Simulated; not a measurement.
```
DyTi: relaxing a made-up structure
1.0
     3.53534    0.00000    0.00000
     0.00000    3.53534    0.00000
     0.00000    0.00000    3.53534
Dy Ti
1 1
Direct
  0.50000 0.50000 0.50000
  0.00000 0.00000 0.00000
# method: DFT, PBEsol, plane-wave PAW, default files, scalar-relativistic, ferromagnetic start, cell and ions relaxed at zero pressure (and 1 further level or step)
# program: unnamed code
# settings of one run: cutoff 420 eV, 8×8×8 k-mesh, Fermi-Dirac occupations, smearing width 0.05 eV, collinear spin, starting moments 5 1 μB
# cost: 2 runs, 64 s in all on 4 threads of Intel Xeon 6975P-C (Granite Rapids), shared host (the runs of this entry)
# notes: In doubt: a part-filled 4f shell, where there is one, can sit in one of many states, so energies may not be the lowest and differences between runs may mislead; derivatives with an open 4f shell can jump between states, which bears on forces and vibrations. The run is spin-polarised, with a total moment of 5.82 μB a cell (absolute 5.82). The f shell may be open and has no Hubbard U, so its place in energy and the volume are uncertain. Bands cross the Fermi level, so it is a metal or semimetal at this level. Spin-orbit coupling is left out, which can matter for elements this heavy.
# space group, relaxed: Pm-3m
# conventional cell: a = 3.535, b = 3.535, c = 3.535 Å; α = 90.0°, β = 90.0°, γ = 90.0°
# volume per atom: 22.09 Å³ (guess 23.08)
# total moment: 5.82 μB in the cell of 2 atoms
```

[Logs are printed without paths, hosts, clocks, repeated set-up lines and the standing remarks that a program may print on its own settings, such as how far it seeks lower states.]

[Hosts, paths, dates, database ids (printed as entryN), source tags and the programs' standing remarks are cut or masked in the printed files.]
